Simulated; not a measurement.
## CsSnI3 (model cell, started as cubic perovskite with Sn in the octahedra), mode at q = (-0.5, -0.5, -0.5) of 20.4i cm⁻¹, pattern of space group no. 74: energy from the parent against largest atomic shift, fitted and tested on a withheld row

System: CsSnI3 (model cell, started as cubic perovskite with Sn in the octahedra), mode at q = (-0.5, -0.5, -0.5) of 20.4i cm⁻¹, pattern of space group no. 74, 2 Cs, 2 Sn and 6 I in the cell. Cell as run: a = 8.677, b = 8.677, c = 8.677 Å, angles 90.0, 60.0, 60.0°, 10 atoms. From the study “CsSnI3 (model cell, started as cubic perovskite with Sn in the octahedra): following an unstable mode”.

Method: DFT PBEsol, scalar-relativistic, plane waves, PAW; PAW set soft_1. Settings shared by all rows: cutoff 420 eV, 6×6×6 k-mesh. Of the 4 patterns followed to their end from this parent, this one ends 1.54 meV/atom above the lowest, P4/mbm. Another end point lies within 1 meV/atom; how such a difference moves with mesh and cutoff was not tested. Each path keeps the symmetry of its pattern, so a lower phase may lie along a pattern not tried. Spin-orbit coupling is left out, which can matter for the heavy elements here. A phonon run warned that its eigensolver left some bands unconverged in a pass.

Results; the value marked ? is withheld:

```csv
largest atomic shift (Å),energy from the parent (meV/atom)
0,0.000
0.04,-0.055
0.08,-0.216
0.14,-0.646
0.22,-1.508
0.32,-2.846
0.45,-4.357
0.6,?
```

Q: What energy from the parent should the row at largest atomic shift = 0.6 Å hold? Fit a suitable law to the other rows.

**Law.** Measured from the parent, where it is zero, the energy is expanded in even powers of the amplitude, as for a mode whose two signs are alike. In symbols, E = c2 u² + c4 u⁴ + c6 u⁶, with energy from the parent in meV/atom.

**Fit.** Least squares on 6 rows gives c2 = -34.1665, c4 = 62.013 and c6 = 2.26305.

```csv
largest atomic shift (Å),computed,fit,computed − fit
0.04,-0.055,-0.0545,-0.0005
0.08,-0.216,-0.2161,0.0001
0.14,-0.646,-0.6458,-0.0002
0.22,-1.508,-1.5081,0.0001
0.32,-2.846,-2.8460,0.0000
0.45,-4.357,-4.3570,0.0000
```

The quadratic term is negative, so the parent is unstable along this mode; the fit's minimum lies at u = 0.521 Å, 4.66 meV/atom down.

**Prediction.** At largest atomic shift = 0.6 Å the law predicts -4.1575 meV/atom. The computed value is -4.151 meV/atom, 0.0065 above the prediction (0.2 % of it). The row lies beyond the fitted rows, so this is an extrapolation. The miss is 29 times the rms residual of the fit, 0.0002.

Measured cost of this study's runs, whether or not they are used above (PBEsol, CsSnI3, cutoff 420 eV), all on 8 threads of Arm Neoverse V2, shared host:

| run | atoms | k-mesh | q-mesh | runs | wall time |
| --- | --- | --- | --- | --- | --- |
| SCF | 5 | 4×4×4 | – | 1 | 1.1 s |
| cell relaxation | 5 | 6×6×6 | – | 2 | 5.6 to 7.7 s each |
| DFPT phonons | 5 | 6×6×6 | – | 1 | 43 s |
| DFPT phonons | 5 | 6×6×6 | 2×2×2 | 1 | 3.9 min |
| SCF | 10 | 6×4×4 | – | 8 | 7.3 to 8 s each |
| cell relaxation | 10 | 6×4×4 | – | 1 | 52 s |
| cell relaxation | 10 | 4×4×6 | – | 1 | 20 s |
| DFPT phonons | 10 | 4×4×6 | – | 1 | 9.6 min |
| SCF | 10 | 6×6×6 | – | 24 | 5.7 to 24 s each |
| cell relaxation | 10 | 6×6×6 | – | 4 | 29 to 85 s each |

[Logs are printed without paths, hosts, clocks, repeated set-up lines and the standing remarks that a program may print on its own settings, such as how far it seeks lower states.]

[Hosts, paths, dates, database ids (printed as entryN), source tags and the programs' standing remarks are cut or masked in the printed files.]
